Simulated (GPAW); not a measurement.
# BePd (Pm-3m): the Be K absorption edge

Aim: the near-edge shape at the Be K edge of BePd (Pm-3m), and what the core hole does to it.

Calculated with GPAW 26.7.0; X-ray absorption from dipole matrix elements to empty bands, plane-wave PAW LDA.

Report form: the programs' logs are mostly left out.

**1. The structure**

Symmetry: Pm-3m, No. 221, cubic system. The conventional cell has a = 2.813 Å, b = 2.813 Å, c = 2.813 Å, α = 90.00°, β = 90.00°, γ = 90.00°. Nearest to Pd lie 8 Be at 2.44 Å. Nearest to Be lie 8 Pd at 2.44 Å. Farther neighbours are not listed.

Structure file:

```cif
data_structure
_symmetry_space_group_name_H-M 'Pm-3m'
_symmetry_Int_Tables_number 221
_cell_length_a 2.8130
_cell_length_b 2.8130
_cell_length_c 2.8130
_cell_angle_alpha 90.000
_cell_angle_beta 90.000
_cell_angle_gamma 90.000
_cell_volume 22.26
loop_
_atom_site_label
_atom_site_type_symbol
_atom_site_symmetry_multiplicity
_atom_site_Wyckoff_symbol
_atom_site_fract_x
_atom_site_fract_y
_atom_site_fract_z
_atom_site_occupancy
Pd1 Pd 1 b 0.50000 0.50000 0.50000 1
Be1 Be 1 a 0.00000 0.00000 0.00000 1
```

**2. Ground state of the crystal**

The ground state comes first: it tells whether the system has a gap, which decides how the excited electron is treated.

scf.py

```python
import numpy as np
from ase import Atoms
from ase.parallel import parprint, paropen
from gpaw import GPAW, PW, FermiDirac, Mixer, MixerDif, setup_paths
from gpaw.test import gen
setup_paths.insert(0, '.')
gen('Be', name='nch1s', xcname='LDA', corehole=(1, 0, 0), write_xml=True)
from gpaw.mpi import world
world.barrier()

atoms = Atoms('PdBe',
    cell=[[2.813, 0, 0],
     [0, 2.813, 0],
     [0, 0, 2.813]],
    scaled_positions=[[0.5, 0.5, 0.5],
     [0, 0, 0]],
    pbc=True)
atoms.calc = calc = GPAW(legacy_gpaw=True, mode=PW(430, force_complex_dtype=True), xc='LDA', setups={1: 'nch1s'},
    kpts={'size': (9, 9, 9), 'gamma': True}, occupations=FermiDirac(0.05),
    charge=0, mixer=Mixer(0.1, 5, 50), maxiter=150,
    convergence={'density': 0.0001, 'eigenstates': 1e-6}, txt='scf.txt')
energy = atoms.get_potential_energy() + calc.get_reference_energy()
ef = calc.get_fermi_level()
out = dict(energy=energy, fermi=ef, forces=atoms.get_forces().tolist())
parprint(f'all-electron energy {energy:.4f} eV, Fermi level {ef:.4f} eV')
ev = np.array([[calc.get_eigenvalues(k, s) for k in range(len(calc.get_ibz_k_points()))] for s in range(calc.get_number_of_spins())])
out['homo'], out['lumo'], out['counts'] = ev[ev < ef].max(), ev[ev > ef].min(), sorted(set((ev < ef).sum((0, 2)).tolist()))
out['filled'] = (ev[:, 0] < ef).sum(1).tolist()
import json
with paropen('out.json', 'w') as f:
    json.dump(out, f)
```

Run with:

```bash
OMP_NUM_THREADS=1 mpirun -n 4 gpaw python scf.py
```

The job ended after 3.5 s (4 MPI ranks of AMD EPYC 9R14 (Zen 4), shared host; peak memory 0.16 GiB).

The mesh shows no gap, so the system is treated as a metal and the core electron is put at the Fermi level (neutral cell).

**3. Spectrum without a core hole, Be atom 2**

This cheap baseline ignores the attraction of the hole: it shows the absorber's empty states as they are in the ground state. The data set with a hole of occupation 0 only carries the core orbital.

The absorber has 8 Pd at 2.44 Å and 6 Be at 2.81 Å (cube and octahedron, as in bcc, site symmetry m-3m).

xas.py

```python
import numpy as np
from ase import Atoms
from ase.parallel import parprint, paropen
from gpaw import GPAW, PW, FermiDirac, Mixer, MixerDif, setup_paths
from gpaw.test import gen
setup_paths.insert(0, '.')
gen('Be', name='nch1s', xcname='LDA', corehole=(1, 0, 0), write_xml=True)
from gpaw.mpi import world
world.barrier()

atoms = Atoms('PdBe',
    cell=[[2.813, 0, 0],
     [0, 2.813, 0],
     [0, 0, 2.813]],
    scaled_positions=[[0.5, 0.5, 0.5],
     [0, 0, 0]],
    pbc=True)
atoms.calc = calc = GPAW(legacy_gpaw=True, mode=PW(430, force_complex_dtype=True), xc='LDA', setups={1: 'nch1s'},
    kpts={'size': (12, 12, 12), 'gamma': True}, occupations=FermiDirac(0.1),
    charge=0, mixer=Mixer(0.1, 5, 50), maxiter=150,
    convergence={'density': 0.0001, 'eigenstates': 1e-6}, txt='scf.txt')
energy = atoms.get_potential_energy() + calc.get_reference_energy()
ef = calc.get_fermi_level()
out = dict(energy=energy, fermi=ef, forces=atoms.get_forces().tolist())
parprint(f'all-electron energy {energy:.4f} eV, Fermi level {ef:.4f} eV')
ev = np.array([[calc.get_eigenvalues(k, s) for k in range(len(calc.get_ibz_k_points()))] for s in range(calc.get_number_of_spins())])
out['homo'], out['lumo'], out['counts'] = ev[ev < ef].max(), ev[ev > ef].min(), sorted(set((ev < ef).sum((0, 2)).tolist()))
out['filled'] = (ev[:, 0] < ef).sum(1).tolist()

from ase.units import Ha
from gpaw.xas import dipole_matrix_elements
nb = int(calc.get_number_of_electrons() / 2) + 22
top = nb
nscf = calc.fixed_density(kpts={'size': (11, 11, 11), 'gamma': True},
    convergence={'eigenstates': 1.0}, txt='nscf.txt')
nscf.diagonalize_full_hamiltonian(nbands=nb)
cell = atoms.cell.array
ops = [cell.T @ U.T @ np.linalg.inv(cell.T) for U in nscf.wfs.kd.symmetry.op_scc]
E = np.arange(-25, 34, 0.1)
fwhm = np.interp(E, [4, 25], [0.9, 3.5])
Y, X, zero, highest = 0, 0, 1e9, 1e9
for spin in range(nscf.get_number_of_spins()):
    wfs = nscf.wfs
    mine = wfs.bd.get_slice()  # this rank's bands
    A = dipole_matrix_elements(wfs.setups[1])
    eps = np.zeros((wfs.kd.nibzkpts, nb))
    d = np.zeros((3, A.shape[1], wfs.kd.nibzkpts, nb), complex)
    for kpt in wfs.kpt_u:
        if kpt.s == spin and 1 in kpt.P_ani:
            eps[kpt.k, mine] = kpt.eps_n * Ha
            d[:, :, kpt.k, mine] = (kpt.weight * wfs.nspins / 2) ** 0.5 * np.inner(A, kpt.P_ani[1])
    world.sum(eps)
    world.sum(d)
    T = np.einsum('amkn,bmkn->abkn', d, d.conj()).real
    T = sum(np.einsum('ai,ijkn,bj->abkn', R, T, R) for R in ops) / len(ops)
    empty = eps > ef
    zero, highest = min(zero, eps[empty].min()), min(highest, eps[:, top - 1].min())
    lines = [(eps, T, empty)] if spin == 0 else lines + [(eps, T, empty)]
for eps, T, empty in lines:
    f = np.einsum('aakn->akn', T).reshape(3, -1)
    x = eps.ravel() - zero
    w = np.interp(x, E, fwhm) / 2.35482
    g = np.exp(-0.5 * ((E[:, None] - x) / w) ** 2) / (w * (2 * np.pi) ** 0.5)
    Y = Y + (f * empty.ravel()) @ g.T
    X = X + (f * ~empty.ravel()) @ g.T
out.update(E=E.round(2).tolist(), xas=Y.tolist(), xes=X.tolist(), zero=zero, valid=highest - zero, nk=len(eps), nb=nb)
for i in range(0, len(E), 10):
    parprint(f'{E[i]:7.2f}', *(f'{v:10.3e}' for v in Y[:, i]))
import json
with paropen('out.json', 'w') as f:
    json.dump(out, f)
```

Run with:

```bash
OMP_NUM_THREADS=1 mpirun -n 4 gpaw python xas.py
```

Wall time 6 s (4 MPI ranks); peak memory 0.2 GiB; 23 s of CPU time.

The Be K spectrum, Be atom 2, no core hole (energy from the lowest empty level; intensity scaled to a mean of 1 over the first 20 eV):

| E (eV) | intensity |
| --- | --- |
| -2.0 | 0.00 |
| -1.4 | 0.00 |
| -0.8 | 0.02 |
| -0.2 | 0.22 |
| 0.4 | 0.50 |
| 1.0 | 0.60 |
| 1.6 | 0.54 |
| 2.2 | 0.61 |
| 2.8 | 0.47 |
| 3.4 | 0.49 |
| 4.0 | 0.33 |
| 4.6 | 0.36 |
| 5.2 | 0.79 |
| 5.8 | 1.33 |
| 6.4 | 1.69 |
| 7.0 | 2.18 |
| 7.6 | 2.54 |
| 8.2 | 2.75 |
| 8.8 | 2.58 |
| 9.4 | 1.83 |
| 10.0 | 1.04 |
| 10.6 | 0.65 |
| 11.2 | 0.54 |
| 11.8 | 0.52 |
| 12.4 | 0.54 |
| 13.0 | 0.59 |
| 13.6 | 0.65 |
| 14.2 | 0.71 |
| 14.8 | 0.82 |
| 15.4 | 0.92 |
| 16.0 | 0.98 |
| 16.6 | 1.01 |
| 17.2 | 1.01 |
| 17.8 | 0.98 |
| 18.4 | 0.92 |
| 19.0 | 0.85 |
| 19.6 | 0.78 |
| 20.2 | 0.73 |
| 20.8 | 0.70 |
| 21.4 | 0.69 |
| 22.0 | 0.68 |
| 22.6 | 0.67 |
| 23.2 | 0.67 |
| 23.8 | 0.66 |
| 24.4 | 0.66 |
| 25.0 | 0.67 |
| 25.6 | 0.70 |
| 26.2 | 0.76 |
| 26.8 | 0.85 |
| 27.4 | 0.93 |
| 28.0 | 0.98 |
| 28.6 | 0.99 |
| 29.2 | 0.96 |
| 29.8 | 0.89 |
| 30.4 | 0.81 |
| 31.0 | 0.74 |
| 31.6 | 0.70 |

Main maxima below 24 eV (height): 1.0 eV (0.60), 2.1 eV (0.62), 8.3 eV (2.76) and 16.9 eV (1.01). A K edge sees empty p states on the absorber.

The same matrix elements for filled bands give the Be K emission of Be atom 2 (ground-state approximation; energy from the lowest empty level, largest value 1):

| E (eV) | emission |
| --- | --- |
| -24.00 | 0.00 |
| -23.25 | 0.00 |
| -22.50 | 0.00 |
| -21.75 | 0.00 |
| -21.00 | 0.00 |
| -20.25 | 0.00 |
| -19.50 | 0.00 |
| -18.75 | 0.00 |
| -18.00 | 0.00 |
| -17.25 | 0.00 |
| -16.50 | 0.00 |
| -15.75 | 0.00 |
| -15.00 | 0.00 |
| -14.25 | 0.00 |
| -13.50 | 0.00 |
| -12.75 | 0.00 |
| -12.00 | 0.00 |
| -11.25 | 0.00 |
| -10.50 | 0.00 |
| -9.75 | 0.00 |
| -9.00 | 0.02 |
| -8.25 | 0.06 |
| -7.50 | 0.16 |
| -6.75 | 0.42 |
| -6.00 | 0.58 |
| -5.25 | 0.98 |
| -4.50 | 0.68 |
| -3.75 | 0.63 |
| -3.00 | 0.56 |
| -2.25 | 0.46 |
| -1.50 | 0.33 |
| -0.75 | 0.27 |
| 0.00 | 0.18 |
| 0.75 | 0.01 |
| 1.50 | 0.00 |
| 2.25 | 0.00 |
| 3.00 | 0.00 |

Emission maxima: -5.2 eV (1.00).

**4. Supercell without a hole, the energy reference**

The photon energy needs a difference of total energies, so the cell and mesh of the coming hole run are first run without a hole.

Changes to scf.py since step 2:

```diff
@@ -10,11 +10,25 @@
 
-atoms = Atoms('PdBe',
-    cell=[[2.813, 0, 0],
-     [0, 2.813, 0],
-     [0, 0, 2.813]],
-    scaled_positions=[[0.5, 0.5, 0.5],
-     [0, 0, 0]],
+atoms = Atoms('Pd8Be8',
+    cell=[[5.626, 0, 0],
+     [0, 5.626, 0],
+     [0, 0, 5.626]],
+    scaled_positions=[[0.25, 0.25, 0.25],
+     [0.25, 0.25, 0.75],
+     [0.25, 0.75, 0.25],
+     [0.75, 0.25, 0.25],
+     [0.25, 0.75, 0.75],
+     [0.75, 0.25, 0.75],
+     [0.75, 0.75, 0.25],
+     [0.75, 0.75, 0.75],
+     [0, 0, 0],
+     [0, 0, 0.5],
+     [0, 0.5, 0],
+     [0.5, 0, 0],
+     [0, 0.5, 0.5],
+     [0.5, 0, 0.5],
+     [0.5, 0.5, 0],
+     [0.5, 0.5, 0.5]],
     pbc=True)
-atoms.calc = calc = GPAW(legacy_gpaw=True, mode=PW(430, force_complex_dtype=True), xc='LDA', setups={1: 'nch1s'},
-    kpts={'size': (9, 9, 9), 'gamma': True}, occupations=FermiDirac(0.05),
+atoms.calc = calc = GPAW(legacy_gpaw=True, mode=PW(430, force_complex_dtype=True), xc='LDA', setups={8: 'nch1s'},
+    kpts={'size': (5, 5, 5), 'gamma': True}, occupations=FermiDirac(0.1),
     charge=0, mixer=Mixer(0.1, 5, 50), maxiter=150,
```

Run with:

```bash
OMP_NUM_THREADS=1 mpirun -n 4 gpaw python scf.py
```

Elapsed: 22 s, on 4 MPI ranks; peak memory 0.24 GiB; 86 s of CPU time.

Reference energy: -1100015.239 eV with the cores included.

**5. Spectrum with XCH, Be atom 2**

The holes are 5.6 Å apart. In GPAW the data set carries the hole's charge, so charge=0 means a charged cell and charge=-1 a neutral one. The excited electron is kept in the cell, where it fills the lowest empty states and screens the hole. After the field has converged, empty bands are computed with the density fixed and the dipole matrix elements are summed.

Changes to xas.py since step 3:

```diff
@@ -6,3 +6,3 @@
 setup_paths.insert(0, '.')
-gen('Be', name='nch1s', xcname='LDA', corehole=(1, 0, 0), write_xml=True)
+gen('Be', name='fch1s', xcname='LDA', corehole=(1, 0, 1), write_xml=True)
 from gpaw.mpi import world
@@ -10,12 +10,26 @@
 
-atoms = Atoms('PdBe',
-    cell=[[2.813, 0, 0],
-     [0, 2.813, 0],
-     [0, 0, 2.813]],
-    scaled_positions=[[0.5, 0.5, 0.5],
-     [0, 0, 0]],
+atoms = Atoms('Pd8Be8',
+    cell=[[5.626, 0, 0],
+     [0, 5.626, 0],
+     [0, 0, 5.626]],
+    scaled_positions=[[0.25, 0.25, 0.25],
+     [0.25, 0.25, 0.75],
+     [0.25, 0.75, 0.25],
+     [0.75, 0.25, 0.25],
+     [0.25, 0.75, 0.75],
+     [0.75, 0.25, 0.75],
+     [0.75, 0.75, 0.25],
+     [0.75, 0.75, 0.75],
+     [0, 0, 0],
+     [0, 0, 0.5],
+     [0, 0.5, 0],
+     [0.5, 0, 0],
+     [0, 0.5, 0.5],
+     [0.5, 0, 0.5],
+     [0.5, 0.5, 0],
+     [0.5, 0.5, 0.5]],
     pbc=True)
-atoms.calc = calc = GPAW(legacy_gpaw=True, mode=PW(430, force_complex_dtype=True), xc='LDA', setups={1: 'nch1s'},
-    kpts={'size': (12, 12, 12), 'gamma': True}, occupations=FermiDirac(0.1),
-    charge=0, mixer=Mixer(0.1, 5, 50), maxiter=150,
+atoms.calc = calc = GPAW(legacy_gpaw=True, mode=PW(430, force_complex_dtype=True), xc='LDA', setups={8: 'fch1s'},
+    kpts={'size': (5, 5, 5), 'gamma': True}, occupations=FermiDirac(0.1),
+    charge=-1, mixer=Mixer(0.1, 5, 50), maxiter=150,
     convergence={'density': 0.0001, 'eigenstates': 1e-6}, txt='scf.txt')
@@ -31,10 +45,9 @@
 from gpaw.xas import dipole_matrix_elements
-nb = int(calc.get_number_of_electrons() / 2) + 22
-top = nb
-nscf = calc.fixed_density(kpts={'size': (11, 11, 11), 'gamma': True},
-    convergence={'eigenstates': 1.0}, txt='nscf.txt')
-nscf.diagonalize_full_hamiltonian(nbands=nb)
+nb = int(calc.get_number_of_electrons() / 2) + 149
+top, nb = nb, nb + 8 + nb // 12
+nscf = calc.fixed_density(kpts={'size': (6, 6, 6), 'gamma': True}, nbands=nb,
+    convergence={'bands': top, 'eigenstates': 5e-3}, maxiter=60, txt='nscf.txt')
 cell = atoms.cell.array
 ops = [cell.T @ U.T @ np.linalg.inv(cell.T) for U in nscf.wfs.kd.symmetry.op_scc]
-E = np.arange(-25, 34, 0.1)
+E = np.arange(-6, 34, 0.1)
 fwhm = np.interp(E, [4, 25], [0.9, 3.5])
@@ -44,3 +57,3 @@
     mine = wfs.bd.get_slice()  # this rank's bands
-    A = dipole_matrix_elements(wfs.setups[1])
+    A = dipole_matrix_elements(wfs.setups[8])
     eps = np.zeros((wfs.kd.nibzkpts, nb))
@@ -48,5 +61,5 @@
     for kpt in wfs.kpt_u:
-        if kpt.s == spin and 1 in kpt.P_ani:
+        if kpt.s == spin and 8 in kpt.P_ani:
             eps[kpt.k, mine] = kpt.eps_n * Ha
-            d[:, :, kpt.k, mine] = (kpt.weight * wfs.nspins / 2) ** 0.5 * np.inner(A, kpt.P_ani[1])
+            d[:, :, kpt.k, mine] = (kpt.weight * wfs.nspins / 2) ** 0.5 * np.inner(A, kpt.P_ani[8])
     world.sum(eps)
```

Run with:

```bash
OMP_NUM_THREADS=1 mpirun -n 4 gpaw python xas.py
```

Run time: 68 s. Hardware: 4 MPI ranks; peak memory 0.41 GiB; 4.5 min of CPU time.

The Be K spectrum, Be atom 2, excited-electron core hole (neutral cell) (energy from the lowest empty level; intensity scaled to a mean of 1 over the first 20 eV):

| E (eV) | intensity |
| --- | --- |
| -2.0 | 0.00 |
| -1.5 | 0.00 |
| -1.0 | 0.01 |
| -0.5 | 0.14 |
| 0.0 | 0.63 |
| 0.5 | 1.06 |
| 1.0 | 1.27 |
| 1.5 | 1.20 |
| 2.0 | 1.10 |
| 2.5 | 0.82 |
| 3.0 | 0.80 |
| 3.5 | 0.84 |
| 4.0 | 1.01 |
| 4.5 | 2.03 |
| 5.0 | 3.76 |
| 5.5 | 4.19 |
| 6.0 | 2.81 |
| 6.5 | 1.69 |
| 7.0 | 1.46 |
| 7.5 | 1.24 |
| 8.0 | 0.78 |
| 8.5 | 0.44 |
| 9.0 | 0.30 |
| 9.5 | 0.28 |
| 10.0 | 0.32 |
| 10.5 | 0.37 |
| 11.0 | 0.41 |
| 11.5 | 0.44 |
| 12.0 | 0.47 |
| 12.5 | 0.53 |
| 13.0 | 0.60 |
| 13.5 | 0.67 |
| 14.0 | 0.76 |
| 14.5 | 0.84 |
| 15.0 | 0.89 |
| 15.5 | 0.89 |
| 16.0 | 0.83 |
| 16.5 | 0.74 |
| 17.0 | 0.66 |
| 17.5 | 0.60 |
| 18.0 | 0.56 |
| 18.5 | 0.54 |
| 19.0 | 0.53 |
| 19.5 | 0.54 |
| 20.0 | 0.56 |
| 20.5 | 0.58 |
| 21.0 | 0.59 |
| 21.5 | 0.61 |
| 22.0 | 0.62 |
| 22.5 | 0.63 |
| 23.0 | 0.65 |
| 23.5 | 0.66 |
| 24.0 | 0.68 |
| 24.5 | 0.70 |
| 25.0 | 0.72 |
| 25.5 | 0.73 |
| 26.0 | 0.75 |
| 26.5 | 0.75 |
| 27.0 | 0.74 |
| 27.5 | 0.72 |
| 28.0 | 0.68 |
| 28.5 | 0.63 |
| 29.0 | 0.58 |
| 29.5 | 0.54 |
| 30.0 | 0.51 |
| 30.5 | 0.50 |
| 31.0 | 0.50 |
| 31.5 | 0.51 |
| 32.0 | 0.52 |

Main maxima below 24 eV (height): 1.0 eV (1.27), 5.3 eV (4.30) and 15.2 eV (0.90). 

The total-energy difference is 115.11 eV. One term is added: -4.44 eV, since the hole is spin-paired here and a spin-polarised one costs that much less in the free atom (computed apart). The photon energy is then 110.67 eV. The tabulated edge of the element is 111.5 eV. The functional leaves an error in such absolute values: in the free atom LDA prices this hole 1.6 eV below PBE (computed apart), and PBE is itself good to a few eV.

**6. Reference energy of the cell**

The cell and mesh change for the next run, so it gets a reference energy of its own.

Changes to scf.py since step 4:

```diff
@@ -10,25 +10,11 @@
 
-atoms = Atoms('Pd8Be8',
-    cell=[[5.626, 0, 0],
-     [0, 5.626, 0],
-     [0, 0, 5.626]],
-    scaled_positions=[[0.25, 0.25, 0.25],
-     [0.25, 0.25, 0.75],
-     [0.25, 0.75, 0.25],
-     [0.75, 0.25, 0.25],
-     [0.25, 0.75, 0.75],
-     [0.75, 0.25, 0.75],
-     [0.75, 0.75, 0.25],
-     [0.75, 0.75, 0.75],
-     [0, 0, 0],
-     [0, 0, 0.5],
-     [0, 0.5, 0],
-     [0.5, 0, 0],
-     [0, 0.5, 0.5],
-     [0.5, 0, 0.5],
-     [0.5, 0.5, 0],
-     [0.5, 0.5, 0.5]],
+atoms = Atoms('PdBe',
+    cell=[[2.813, 0, 0],
+     [0, 2.813, 0],
+     [0, 0, 2.813]],
+    scaled_positions=[[0.5, 0.5, 0.5],
+     [0, 0, 0]],
     pbc=True)
-atoms.calc = calc = GPAW(legacy_gpaw=True, mode=PW(430, force_complex_dtype=True), xc='LDA', setups={8: 'nch1s'},
-    kpts={'size': (5, 5, 5), 'gamma': True}, occupations=FermiDirac(0.1),
+atoms.calc = calc = GPAW(legacy_gpaw=True, mode=PW(430, force_complex_dtype=True), xc='LDA', setups={1: 'nch1s'},
+    kpts={'size': (9, 9, 9), 'gamma': True}, occupations=FermiDirac(0.1),
     charge=0, mixer=Mixer(0.1, 5, 50), maxiter=150,
```

Run with:

```bash
OMP_NUM_THREADS=1 mpirun -n 4 gpaw python scf.py
```

Elapsed: 3.2 s, on 4 MPI ranks; peak memory 0.16 GiB.

**7. Spectrum with XCH, Be atom 2**

A smaller cell brings the holes closer; here they are 2.8 Å apart.

Changed against the first core-hole run: supercell atoms from 16 to 2; the field's mesh follows (5×5×5 to 9×9×9).

Changes to xas.py since step 5:

```diff
@@ -10,25 +10,11 @@
 
-atoms = Atoms('Pd8Be8',
-    cell=[[5.626, 0, 0],
-     [0, 5.626, 0],
-     [0, 0, 5.626]],
-    scaled_positions=[[0.25, 0.25, 0.25],
-     [0.25, 0.25, 0.75],
-     [0.25, 0.75, 0.25],
-     [0.75, 0.25, 0.25],
-     [0.25, 0.75, 0.75],
-     [0.75, 0.25, 0.75],
-     [0.75, 0.75, 0.25],
-     [0.75, 0.75, 0.75],
-     [0, 0, 0],
-     [0, 0, 0.5],
-     [0, 0.5, 0],
-     [0.5, 0, 0],
-     [0, 0.5, 0.5],
-     [0.5, 0, 0.5],
-     [0.5, 0.5, 0],
-     [0.5, 0.5, 0.5]],
+atoms = Atoms('PdBe',
+    cell=[[2.813, 0, 0],
+     [0, 2.813, 0],
+     [0, 0, 2.813]],
+    scaled_positions=[[0.5, 0.5, 0.5],
+     [0, 0, 0]],
     pbc=True)
-atoms.calc = calc = GPAW(legacy_gpaw=True, mode=PW(430, force_complex_dtype=True), xc='LDA', setups={8: 'fch1s'},
-    kpts={'size': (5, 5, 5), 'gamma': True}, occupations=FermiDirac(0.1),
+atoms.calc = calc = GPAW(legacy_gpaw=True, mode=PW(430, force_complex_dtype=True), xc='LDA', setups={1: 'fch1s'},
+    kpts={'size': (9, 9, 9), 'gamma': True}, occupations=FermiDirac(0.1),
     charge=-1, mixer=Mixer(0.1, 5, 50), maxiter=150,
@@ -45,6 +31,7 @@
 from gpaw.xas import dipole_matrix_elements
-nb = int(calc.get_number_of_electrons() / 2) + 149
-top, nb = nb, nb + 8 + nb // 12
-nscf = calc.fixed_density(kpts={'size': (6, 6, 6), 'gamma': True}, nbands=nb,
-    convergence={'bands': top, 'eigenstates': 5e-3}, maxiter=60, txt='nscf.txt')
+nb = int(calc.get_number_of_electrons() / 2) + 22
+top = nb
+nscf = calc.fixed_density(kpts={'size': (11, 11, 11), 'gamma': True},
+    convergence={'eigenstates': 1.0}, txt='nscf.txt')
+nscf.diagonalize_full_hamiltonian(nbands=nb)
 cell = atoms.cell.array
@@ -57,3 +44,3 @@
     mine = wfs.bd.get_slice()  # this rank's bands
-    A = dipole_matrix_elements(wfs.setups[8])
+    A = dipole_matrix_elements(wfs.setups[1])
     eps = np.zeros((wfs.kd.nibzkpts, nb))
@@ -61,5 +48,5 @@
     for kpt in wfs.kpt_u:
-        if kpt.s == spin and 8 in kpt.P_ani:
+        if kpt.s == spin and 1 in kpt.P_ani:
             eps[kpt.k, mine] = kpt.eps_n * Ha
-            d[:, :, kpt.k, mine] = (kpt.weight * wfs.nspins / 2) ** 0.5 * np.inner(A, kpt.P_ani[8])
+            d[:, :, kpt.k, mine] = (kpt.weight * wfs.nspins / 2) ** 0.5 * np.inner(A, kpt.P_ani[1])
     world.sum(eps)
```

Run with:

```bash
OMP_NUM_THREADS=1 mpirun -n 4 gpaw python xas.py
```

Run time: 5.4 s. Hardware: 4 MPI ranks; peak memory 0.19 GiB.

These settings depart from the first run's and aren't meant as converged.

Against the first run the r.m.s. difference is 95 %. A shift of -1.6 eV leaves 33 %. The highest intensity below 16 eV goes from 5.3 eV (4.30) to 3.9 eV (4.99).

```csv
E (eV),first run,this run
-2.0,0.00,0.00
-0.5,0.14,0.14
1.0,1.27,0.86
2.5,0.82,1.73
4.0,1.01,4.93
5.5,4.19,0.36
7.0,1.46,0.32
8.5,0.44,0.50
10.0,0.32,0.57
11.5,0.44,0.68
13.0,0.60,0.81
14.5,0.84,0.98
16.0,0.83,0.77
17.5,0.60,0.58
19.0,0.53,0.61
20.5,0.58,0.65
22.0,0.62,0.61
23.5,0.66,0.70
25.0,0.72,0.70
26.5,0.75,0.51
28.0,0.68,0.40
29.5,0.54,0.46
31.0,0.50,0.50
```

(Part 1 of 2 ends here.)

[Logs are printed without paths, hosts, clocks, repeated set-up lines and the standing remarks that a program may print on its own settings, such as how far it seeks lower states.]

[Hosts, paths, dates, database ids (printed as entryN), source tags and the programs' standing remarks are cut or masked in the printed files.]

[Lists of maxima count a maximum above −3 eV only where it reaches 4 % of the highest in the window and stands out from its surroundings by 2 % of it (1.5 % where it reaches 55 %); shoulders and weaker maxima are passed over, and of the rest the first, up to two pre-edge ones and the few strongest are named.]
